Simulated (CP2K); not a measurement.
Two runs for the Cl L₂,₃ edge of chloroketene. Run A: CP2K XAS_TDP, all-electron GAPW, PBEh(45%), aug-pc-2, TDA, ZORA, spin–orbit coupling. Run B differs in one setting.

First lines with a strength over 0.0003. A:

```
             atom  energy (eV)  states  strength, one atom
Cl4 (bonded to C)       198.26       2              0.0080
                        199.78       2              0.0053
                        201.49       1              0.0007
                        201.58       1              0.0006
                        201.66       1              0.0031
```

B:

```
             atom  energy (eV)  states  strength, one atom
Cl4 (bonded to C)       199.50       2              0.0087
                        201.02       2              0.0059
                        202.83       1              0.0009
                        202.96       1              0.0030
                        203.56       1              0.0008
```

Q: Which was it: GW2X switched on, the functional, the basis?

The functional (functional from PBEh(45%) to BHandHLYP; the lines alone don't name the new value). A functional moves all lines by electronvolts and changes their spacings and strengths. The lowest line over the strength cut lies at 199.50 eV, against 198.26 eV (PBEh(45%), aug-pc-2).

Wall times of the underlying runs (CP2K, core-level spectrum, C2HClO, 5 atoms, basis aug-pc-2), all on 2 threads of Arm Neoverse V1, shared host:

| level | wall time |
| --- | --- |
| PBEh(45%), all-electron | 93 s |
| BHandHLYP, all-electron | 2 min |

[Banner, clock and machine lines of the logs are left out without a mark of their own.]

[Logs are printed without paths, hosts, clocks, repeated set-up lines and the standing remarks that a program may print on its own settings, such as how far it seeks lower states.]

[Hosts, paths, dates, database ids (printed as entryN), source tags and the programs' standing remarks are cut or masked in the printed files.]
